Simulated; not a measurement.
# 6-layer 1T-MgBr2 (AA) in a perpendicular field

What dipole does a perpendicular field induce in the 6-layer 1T-MgBr2 (AA), and does the gap follow? A positive field points along +c.

Program: an electronic-structure code. Level of theory: plane-wave DFT, PBE-D3(BJ), built-in PAW. Results are calculated unless marked as measured.

## 1. The structure

The cell holds 18 atoms: 12 Br and 6 Mg. Cell: a = 3.880 Å, b = 3.880 Å, c = 92.757 Å, α = 90.0°, β = 90.0°, γ = 120.0°. Regions: layer 1: 1T-MgBr2, 3 atoms (2 Br and 1 Mg); layer 2: 1T-MgBr2, 3 atoms (2 Br and 1 Mg); layer 3: 1T-MgBr2, 3 atoms (2 Br and 1 Mg); layer 4: 1T-MgBr2, 3 atoms (2 Br and 1 Mg); layer 5: 1T-MgBr2, 3 atoms (2 Br and 1 Mg); layer 6: 1T-MgBr2, 3 atoms (2 Br and 1 Mg). Vacuum lies along c.

## 2. Relaxation

The starting cell is a guess, so the in-plane lattice and the atoms are relaxed first, with the slab cut off from its images along the normal.

Contents of input.yaml:

```yaml
crystal:
  lattice:
    - [3.88, 0.0, 0.0]
    - [-1.94, 3.3601785667, 0.0]
    - [0.0, 0.0, 92.7572741766]
  atoms:
    - { symbol: Br, position: [0.6666666667, 0.3333333333, 0.3336665536] }
    - { symbol: Mg, position: [0.0, 0.0, 0.3470143605] }
    - { symbol: Br, position: [0.3333333333, 0.6666666667, 0.3603621674] }
    - { symbol: Br, position: [0.6666666667, 0.3333333333, 0.3948608094] }
    - { symbol: Mg, position: [0.0, 0.0, 0.4082086163] }
    - { symbol: Br, position: [0.3333333333, 0.6666666667, 0.4215564232] }
    - { symbol: Br, position: [0.6666666667, 0.3333333333, 0.4560550653] }
    - { symbol: Mg, position: [0.0, 0.0, 0.4694028721] }
    - { symbol: Br, position: [0.3333333333, 0.6666666667, 0.482750679] }
    - { symbol: Br, position: [0.6666666667, 0.3333333333, 0.517249321] }
    - { symbol: Mg, position: [0.0, 0.0, 0.5305971279] }
    - { symbol: Br, position: [0.3333333333, 0.6666666667, 0.5439449347] }
    - { symbol: Br, position: [0.6666666667, 0.3333333333, 0.5784435768] }
    - { symbol: Mg, position: [0.0, 0.0, 0.5917913837] }
    - { symbol: Br, position: [0.3333333333, 0.6666666667, 0.6051391906] }
    - { symbol: Br, position: [0.6666666667, 0.3333333333, 0.6396378326] }
    - { symbol: Mg, position: [0.0, 0.0, 0.6529856395] }
    - { symbol: Br, position: [0.3333333333, 0.6666666667, 0.6663334464] }
  periodic: [true, true, false]
kpoints:
  mp_grid: { grid: [12, 12, 1] }
hamiltonian:
  xc: pbe
  dispersion: d3bj
scf:
  occupations: { method: fermi_dirac, width: 0.05 }
  convergence: { dr2_threshold: 1.0e-09 }
relax:
  f_tol: 0.004
  max_steps: 90
  cell: {}
output:
  write_potential: true
  write_density: true
  volumetric_format: npy
```

Run with:

```
dft run input.yaml --threads 4 --pin off --max-ram 16384MiB --backend cpu --events-out ev --progress --plain --runs-dir out
```

Numbers of over 12 decimals in the logs are rounded to 6 here.

Log:

```text
Warning: relax.cell: scf.convergence.dr2_threshold = 1e-9 eV is looser than the 1.07828540513e-10 eV advised for a relaxation that steers and ends on the stress (1e-10 eV for each atom of the cell: 18, times the square of relax.cell.stress_2d_tol = 0.05 N/m over 40.9 Å (the atoms' height at the walk's start and 5 Å past either face), 1.224e-2 GPa, over a crystal's default 0.05). What an SCF threshold leaves in a stress goes as its square root, and in the free energy as the threshold itself, and one threshold admits the most on a small cell: [figures from the program's tests cut] Set scf.convergence.dr2_threshold to 1.07828540513e-10 eV or tighter. [rest of the remark cut]
Engine: dft, aarch64-unknown-linux-gnu
Pseudopotentials: kind: paw
Pseudopotential: Br, paw, valence charge 7, recommended cutoff 420 eV (normal), Br.paw
Pseudopotential: Mg, paw, valence charge 10, recommended cutoff 420 eV (normal), Mg.paw
Functional definition: PBE
  parameter kappa = 0.804
  parameter beta = 0.066725
  exchange = pbe_x(kappa = kappa, mu = beta*pi^2/3)
  correlation = pbe_c(beta = beta)
Crystal: 18 atoms, lattice volume = 1209.322 Å³
Basis set: ecut = 420 eV, 23865 PW (Γ), exchange–correlation on 54×54×1250 points (8 copies of the dense FFT grid, shifted against one another)
Bands: 90, of which v1, the nominal top of the filled ones, is band 72 counted from 1 (71 counted from 0)
Symmetry: 12 space group operations
Space group: P-3m1 (ITA 164), of the structure as read, at distance tolerance 1.1e-4 Å
k-points: 19 of 144
Non-local potential: Br, projectors of the file, l = 0: 2, l = 1: 2, l = 2: 2
Non-local potential: Mg, projectors of the file, l = 0: 3, l = 1: 2, l = 2: 1
PAW form: soft (Blöchl's): semilocal exchange-correlation on the pseudo side does not see the compensation charge
PAW one-centre angular grid: Br, 110 points (default); XC on 64 Gauss nodes
PAW one-centre angular grid: Mg, 110 points (default); XC on 64 Gauss nodes
Initial density: superposition of atomic densities (neutral atoms: chi_scale 0, normalization atom), corrected by the library's trained network
Initial wavefunctions: pseudopotential atomic-orbital guess
Functional: x = pbe(κ = 0.804, μ = 0.219515), c = pbe(β = 0.066725)
SCF iter   1: F=—  HF=-44969.810130 eV  |F-HF|=—  |Δ(HF+E_count)|=         —  Δρ=3.26e-4  dr2=2.48e-3  ethr=1.77e-3  ⟨swp⟩=18.4  Hψ=12870  notcnv=0  defer=41
preconditioner: auto → Resta (q_TF=auto, 1.914 Å⁻¹)  ε∞=1.8  [insulator: Δε(μ)=4.285 eV  Ē_g=11.855 eV  σ=0.050 eV  W_gap=1.00  n_scr=134 (ndim 8)  ℏωp=10.5 eV  f_vac=0.629  D(μ)=0.00/eV (n_scr^D=0)  ε∞_Penn≈1.8  vacuum switching on, ρ_ref=1.0e-2 e/Å³]
SCF iter   2: F=—  HF=-44969.817823 eV  |F-HF|=—  |Δ(HF+E_count)|=   7.69e-3  Δρ=1.92e-4  dr2=5.14e-4  ethr=1.72e-6  ⟨swp⟩=4.3  Hψ=5396  notcnv=0  defer=143
SCF iter   3: F=—  HF=-44969.818136 eV  |F-HF|=—  |Δ(HF+E_count)|=   3.13e-4  Δρ=8.19e-5  dr2=7.27e-5  ethr=3.57e-7  ⟨swp⟩=2.6  Hψ=2655  notcnv=0  defer=143
SCF iter   4: F=—  HF=-44969.818399 eV  |F-HF|=—  |Δ(HF+E_count)|=   2.63e-4  Δρ=2.19e-5  dr2=9.44e-6  ethr=5.05e-8  ⟨swp⟩=2.7  Hψ=2866  notcnv=0  defer=143
SCF iter   5: F=—  HF=-44969.818328 eV  |F-HF|=—  |Δ(HF+E_count)|=   7.04e-5  Δρ=7.03e-6  dr2=8.22e-7  ethr=6.55e-9  ⟨swp⟩=3.1  Hψ=2947  notcnv=0  defer=143
SCF iter   6: F=—  HF=-44969.818329 eV  |F-HF|=—  |Δ(HF+E_count)|=   9.11e-7  Δρ=2.30e-6  dr2=9.67e-8  ethr=5.71e-10  ⟨swp⟩=2.5  Hψ=2730  notcnv=0  defer=143
SCF iter   7: F=—  HF=-44969.818329 eV  |F-HF|=—  |Δ(HF+E_count)|=   1.29e-7  Δρ=4.83e-7  dr2=7.34e-9  ethr=6.71e-11  ⟨swp⟩=2.8  Hψ=2990  notcnv=0  defer=143
SCF iter   8: F=—  HF=-44969.818329 eV  |F-HF|=—  |Δ(HF+E_count)|=   7.53e-9  Δρ=2.09e-7  dr2=1.32e-9  ethr=1.00e-12  ⟨swp⟩=11.4  Hψ=12864  notcnv=0
SCF iter   9: F=-44969.818329 eV  HF=-44969.818329 eV  |F-HF|=1.16e-10  |Δ(HF+E_count)|=  2.47e-10  Δρ=7.89e-8  dr2=1.13e-10  ethr=1.00e-12  ⟨swp⟩=9.4  Hψ=10323  notcnv=0
SCF 1 converged in 9 iterations: F = -44969.818329 eV  dr2 = 1.13e-10
  greatest PAW one-centre occupation: 1.000 electrons in one spin orbital (limit 2), on the Mg atom at site 13 (counted from 0), in its partial waves of l = 0
relax step   1: F+E_penalty+E_count = -44969.81832923 eV  Δ(F+E_penalty+E_count) = +0.000e0 eV  max|allowed force component| = 1.805e0 eV/Å  Δτ_max = 0.0000 Å  P = +19.159 N/m  Ω = 1209.322 Å³  fix = [c, alpha, beta]  reactions: c +0.000 N/m  (9 SCF iters, accepted)
Crystal: 18 atoms, lattice volume = 1215.790 Å³
Basis set: ecut = 420 eV, 24057 PW (Γ), exchange–correlation on 54×54×1250 points (8 copies of the dense FFT grid, shifted against one another)
Initial density: handed on by an earlier stage of this run
Initial wavefunctions: those handed on with the density
iter 1 solved again at ethr=2.35e-4 eV; its pass at ethr=3.10e-3 eV (dr2=3.38e-1 eV) is discarded
SCF iter   1: F=—  HF=-44972.072930 eV  |F-HF|=—  |Δ(HF+E_count)|=         —  Δρ=3.60e-3  dr2=3.01e-1  ethr=2.35e-4  ⟨swp⟩=5.6  Hψ=11143  notcnv=0  defer=1
preconditioner: auto → Resta (q_TF=auto, 1.912 Å⁻¹)  ε∞=1.8  [insulator: Δε(μ)=3.981 eV  Ē_g=11.519 eV  σ=0.050 eV  W_gap=1.00  n_scr=134 (ndim 8)  ℏωp=10.4 eV  f_vac=0.625  D(μ)=0.00/eV (n_scr^D=0)  ε∞_Penn≈1.8  vacuum switching on, ρ_ref=9.6e-3 e/Å³]
SCF iter   2: F=—  HF=-44971.996404 eV  |F-HF|=—  |Δ(HF+E_count)|=   7.65e-2  Δρ=1.61e-3  dr2=2.61e-2  ethr=2.09e-4  ⟨swp⟩=3.6  Hψ=3495  notcnv=0  defer=42
SCF iter   3: F=—  HF=-44971.993278 eV  |F-HF|=—  |Δ(HF+E_count)|=   3.13e-3  Δρ=6.07e-4  dr2=3.98e-3  ethr=1.81e-5  ⟨swp⟩=2.3  Hψ=2706  notcnv=0  defer=42
SCF iter   4: F=—  HF=-44971.993864 eV  |F-HF|=—  |Δ(HF+E_count)|=   5.86e-4  Δρ=9.89e-5  dr2=1.59e-4  ethr=2.76e-6  ⟨swp⟩=2.3  Hψ=2787  notcnv=0  defer=42
SCF iter   5: F=—  HF=-44971.993890 eV  |F-HF|=—  |Δ(HF+E_count)|=   2.67e-5  Δρ=3.88e-5  dr2=8.16e-5  ethr=1.10e-7  ⟨swp⟩=3.0  Hψ=3247  notcnv=0  defer=42
SCF iter   6: F=—  HF=-44971.993933 eV  |F-HF|=—  |Δ(HF+E_count)|=   4.28e-5  Δρ=9.14e-6  dr2=9.76e-7  ethr=5.66e-8  ⟨swp⟩=2.5  Hψ=2391  notcnv=0  defer=42
SCF iter   7: F=—  HF=-44971.993852 eV  |F-HF|=—  |Δ(HF+E_count)|=   8.08e-5  Δρ=2.70e-6  dr2=1.35e-7  ethr=6.78e-10  ⟨swp⟩=3.1  Hψ=3369  notcnv=0  defer=43
SCF iter   8: F=—  HF=-44971.993852 eV  |F-HF|=—  |Δ(HF+E_count)|=   5.86e-8  Δρ=1.01e-6  dr2=2.26e-8  ethr=9.35e-11  ⟨swp⟩=3.1  Hψ=2992  notcnv=0  defer=43
SCF iter   9: F=—  HF=-44971.993852 eV  |F-HF|=—  |Δ(HF+E_count)|=   5.92e-9  Δρ=2.67e-7  dr2=1.92e-9  ethr=1.57e-11  ⟨swp⟩=2.8  Hψ=2684  notcnv=0  defer=43
[...]
relax step  11: F+E_penalty+E_count = -44972.39792585 eV  Δ(F+E_penalty+E_count) = -2.108e-3 eV  max|allowed force component| = 2.786e-2 eV/Å  Δτ_max = 0.1107 Å  P = -0.128 N/m  Ω = 1174.232 Å³  energy of the carried Pulay correction = +9.598e-4 eV  fix = [c, alpha, beta]  reactions: c -0.000 N/m  (9 SCF iters, accepted)
relax step  12: F+E_penalty+E_count = -44972.39844458 eV  Δ(F+E_penalty+E_count) = -5.187e-4 eV  max|allowed force component| = 1.096e-3 eV/Å  Δτ_max = 0.0159 Å  P = -0.020 N/m  Ω = 1172.534 Å³  energy of the carried Pulay correction = +1.007e-3 eV  fix = [c, alpha, beta]  reactions: c -0.000 N/m  (7 SCF iters, accepted)
Initial wavefunctions: pseudopotential atomic-orbital guess (no wavefunctions were taken with the density)
iter 1 solved again at ethr=1.93e-6 eV; its pass at ethr=3.10e-3 eV (dr2=2.78e-3 eV) is discarded
SCF iter   1: F=—  HF=-44972.397477 eV  |F-HF|=—  |Δ(HF+E_count)|=         —  Δρ=1.03e-5  dr2=2.31e-7  ethr=1.93e-6  ⟨swp⟩=6.6  Hψ=18016  notcnv=0  defer=3
eigensolver tolerance schedule: the retry pair's looser diagonalisation over-reported the residual by 12051.38 of it (diagonalisation noise at an unbounded share of the residual, at the tolerance the schedule requests for it); recorded, not acted on — ethr = c·dr2/N_el stays at c = 1.0e-1
preconditioner: auto → Resta (q_TF=auto, 1.924 Å⁻¹)  ε∞=1.9  [insulator: Δε(μ)=4.477 eV  Ē_g=11.407 eV  σ=0.050 eV  W_gap=1.00  n_scr=110 (ndim 8)  ℏωp=10.6 eV  f_vac=0.591  D(μ)=0.00/eV (n_scr^D=0)  ε∞_Penn≈1.9  vacuum switching on, ρ_ref=9.4e-3 e/Å³]
SCF iter   2: F=—  HF=-44972.397425 eV  |F-HF|=—  |Δ(HF+E_count)|=   5.27e-5  Δρ=5.72e-6  dr2=7.94e-8  ethr=1.60e-10  ⟨swp⟩=5.8  Hψ=6630  notcnv=0  defer=2
SCF iter   3: F=—  HF=-44972.397425 eV  |F-HF|=—  |Δ(HF+E_count)|=   2.05e-7  Δρ=2.42e-6  dr2=1.03e-8  ethr=5.51e-11  ⟨swp⟩=2.8  Hψ=3261  notcnv=0  defer=2
SCF iter   4: F=-44972.397425 eV  HF=-44972.397425 eV  |F-HF|=4.26e-9  |Δ(HF+E_count)|=   5.33e-8  Δρ=2.49e-7  dr2=3.46e-10  ethr=1.00e-12  ⟨swp⟩=27.2  Hψ=16396  notcnv=0
SCF 13 converged in 4 iterations: F = -44972.397425 eV  dr2 = 3.46e-10
relax step  13: F+E_penalty+E_count = -44972.39742504 eV  Δ(F+E_penalty+E_count) = +1.020e-3 eV  max|allowed force component| = 1.049e-3 eV/Å  Δτ_max = 0.0000 Å  P = -0.016 N/m  Ω = 1172.534 Å³  fix = [c, alpha, beta]  reactions: c -0.000 N/m  stress off target by 1.57e-2 N/m on what of the cell is left free  SCF on the basis re-selected at this cell (its energy is not comparable with the rows above)  (4 SCF iters)
basis re-selected at this cell: Δ(F+E_penalty+E_count) = +1.020e-3 eV, ΔP = +0.004 N/m vs the last step (what re-selecting the basis moved, of the pressure what is left beyond the Pulay correction that the steps carried, after the strain that the cell walked since its last selection, with what the two solves' SCF thresholds leave and, on support functions, any second-order correction that the steps lacked; it is no m [...]
WARN: The output density's exchange-correlation potential varies sharply where the density is thin. Do not read a vacuum level from v_tot or v_xc, or from such a field of the output density. On a cell that repeats whose density bears no net charge and no dipole along the vacuum's axis use v_es (v_loc + v_h of the components); under efield.dipole_correction with no amplitude use v_es + v_field, which holds any externa [...]
SCF converged after 4 iterations
Free energy (F): -44972.397425 eV
Harris-Foulkes:  -44972.397425 eV  (|F-HF|=4.26e-9)
Internal energy: -44972.397425 eV  (E = F + TS)
E sigma→0 (E₀):  -44972.397425 eV
Fermi energy:    -4.932454 eV
--- Per-component energies (eV) ---
  E_band       = -3838.756436
  E_kinetic    = 2066.030755
  E_local      = -1604909.882385  (includes V_loc(G=0)·N_el)
  E_nonlocal   = 1417.012649
  E_hartree    = 799688.180980
  E_xc         = -3353.899878
  E_vxc        = -1475.019724  (∫ρ·V_xc dr)
  E_paw        = -28717.177564  (= ΣΔE_a)
  E_vpaw       = -313.265687  (= ΣTr[D̂ρ^β])
  E_aug_tail   = -0.000039  (compensation charges beyond the density's cutoff)
  E_ewald      = 788841.837520
  E_disp       = -4.499463  (pairwise vdW)
  E_smearing   = -0.000000  (= −TS)
  E_closure    = -0.000000  (closes the sum)
  Σ components = -44972.397425   (vs F -44972.397425, Δ=0.00e0)
--- Forces (eV/Å), atoms counted from 1 ---
  atom   1  Br     0.00000000    -0.00000000    -0.00007589
  atom   2  Mg    -0.00000000    -0.00000000     0.00056650
  atom   3  Br    -0.00000000     0.00000000    -0.00104888
  atom   4  Br     0.00000000    -0.00000000     0.00074001
  atom   5  Mg     0.00000000     0.00000000     0.00097564
  atom   6  Br    -0.00000000     0.00000000    -0.00095619
  atom   7  Br     0.00000000    -0.00000000     0.00025628
  atom   8  Mg    -0.00000000    -0.00000000    -0.00056686
  atom   9  Br    -0.00000000     0.00000000     0.00101400
  atom  10  Br     0.00000000    -0.00000000    -0.00101400
  atom  11  Mg     0.00000000     0.00000000     0.00056686
  atom  12  Br     0.00000000     0.00000000    -0.00025628
  atom  13  Br     0.00000000    -0.00000000     0.00095619
  atom  14  Mg    -0.00000000    -0.00000000    -0.00097564
  atom  15  Br    -0.00000000     0.00000000    -0.00074001
  atom  16  Br     0.00000000    -0.00000000     0.00104888
  atom  17  Mg    -0.00000000     0.00000000    -0.00056650
  atom  18  Br    -0.00000000     0.00000000     0.00007589
  max |Σ_I F_I| component: 3.70e-17 eV/Å
--- 2D stress c σ (N/m, compression-positive) ---
       -0.015666       0.000000       0.000000
        0.000000      -0.015666      -0.000000
        0.000000      -0.000000      -0.000000
  P = ½ c Tr σ = -0.0157 N/m
--- Band table (eV; the first three rows and the last of 19) ---
  k-point 0: bands = [... 68 lower, -7.3264, -7.3211, -7.3211, -7.2499, -2.7694, -2.6387, -2.4298, -2.1726, ... 14 higher]
  k-point 1: bands = [... 68 lower, -7.3457, -7.3436, -7.3362, -7.2461, -2.4497, -2.3377, -2.1543, -1.9233, ... 14 higher]
  k-point 2: bands = [... 68 lower, -7.4059, -7.3942, -7.3893, -7.3073, -1.7588, -1.6931, -1.5804 (-1.5804°), -1.4329 (-1.4329°), ... 14 higher]
  k-point 18: bands = [... 68 lower, -7.8315, -7.8315, -7.7577, -7.7577, -1.3325, -1.2283, -1.0719, -0.8900, ... 14 higher]
  ° read free of the cell's end (the report's vacuum.weakly_bound_levels)
--- Relaxed structure (12 steps of the walk, 12 accepted, 1 SCFs on fresh bases) ---
  F+E_penalty+E_count = -44972.39742504 eV   max|allowed force component| = 1.049e-3 eV/Å   (the final SCF, on the basis selected at the relaxed cell)
  cell:  # Å, volume = 1172.5336 Å³
    - [3.820528, 0, 0]
    - [-1.910264, 3.308674, 0]
    - [0, 0, 92.7572741766]
  atoms:
    - { symbol: Br, position: [0.666667, 0.333333, 0.314296] }
    - { symbol: Mg, position: [0, 0, 0.330650] }
    - { symbol: Br, position: [0.333333, 0.666667, 0.346956] }
    - { symbol: Br, position: [0.666667, 0.333333, 0.382138] }
    - { symbol: Mg, position: [0, 0, 0.398431] }
    - { symbol: Br, position: [0.333333, 0.666667, 0.414725] }
    - { symbol: Br, position: [0.666667, 0.333333, 0.449848] }
    - { symbol: Mg, position: [0, 0, 0.466140] }
    - { symbol: Br, position: [0.333333, 0.666667, 0.482430] }
    - { symbol: Br, position: [0.666667, 0.333333, 0.517570] }
    - { symbol: Mg, position: [0, 0, 0.533860] }
    - { symbol: Br, position: [0.333333, 0.666667, 0.550152] }
    - { symbol: Br, position: [0.666667, 0.333333, 0.585275] }
    - { symbol: Mg, position: [0, 0, 0.601569] }
    - { symbol: Br, position: [0.333333, 0.666667, 0.617862] }
    - { symbol: Br, position: [0.666667, 0.333333, 0.653044] }
    - { symbol: Mg, position: [0, 0, 0.669350] }
    - { symbol: Br, position: [0.333333, 0.666667, 0.685704] }
```

Wall time 8 min (4 threads of Arm Neoverse V1, shared host); peak memory 3.3 GiB; 32 min of CPU time.

Step by step:

| step | energy less that of the first step (eV) | largest force component (eV/Å) | volume (Å³) |
| --- | --- | --- | --- |
| 1 | 0.0000 | 1.8053 | 1209.32 |
| 2 | -2.1755 | 0.3700 | 1215.79 |
| 3 | -2.2868 | 0.1864 | 1212.70 |
| 4 | -2.3664 | 0.0714 | 1202.54 |
| 5 | -2.4308 | 0.0653 | 1193.49 |
| 6 | -2.4696 | 0.1230 | 1185.58 |
| 7 | -2.5244 | 0.0304 | 1180.28 |
| 8 | -2.5550 | 0.0531 | 1175.83 |
| 9 | -2.5674 | 0.0625 | 1178.40 |
| 10 | -2.5775 | 0.0459 | 1170.54 |
| 11 | -2.5796 | 0.0279 | 1174.23 |
| 12 | -2.5801 | 0.0011 | 1172.53 |
| 13* | -2.5791 | 0.0010 | 1172.53 |

Relaxation steps marked * repeat the geometry before them on a plane-wave basis chosen anew for their cell, so energy and pressure can jump there.

Forces are held to the 12 operations that the run works with; a distortion that breaks them can't arise in this run.

| cell as run | before | after | change |
| --- | --- | --- | --- |
| a (Å) | 3.880 | 3.821 | -1.5 % |
| b (Å) | 3.880 | 3.821 | -1.5 % |

The atoms that moved most (Å, along periodic axes as changes of fractional coordinates times the final cell, across vacuum about the mean position):

```
atom     dx     dy      dz  length
 Br1  0.000  0.000  -1.797   1.797
Br18  0.000  0.000   1.797   1.797
 Mg2  0.000  0.000  -1.518   1.518
Mg17  0.000  0.000   1.518   1.518
 Br3  0.000  0.000  -1.243   1.243
Br16  0.000  0.000   1.243   1.243
Br15  0.000  0.000   1.180   1.180
 Br4  0.000  0.000  -1.180   1.180
```

This step gave:

| Quantity | Value |
| --- | --- |
| gap on the k-mesh | 4.477 eV |

The lattice constant a goes from 3.880 to 3.821 Å.

(Part 1 of 3 ends here.)

[Logs are printed without paths, hosts, clocks, repeated set-up lines and the standing remarks that a program may print on its own settings, such as how far it seeks lower states.]

[Hosts, paths, dates, database ids (printed as entryN), source tags and the programs' standing remarks are cut or masked in the printed files.]

[Maps of the electrostatic potential energy from the program leave out the sawtooth potential of an applied field or a dipole correction, so their vacuum need not be flat; planar profiles and work functions include it.]
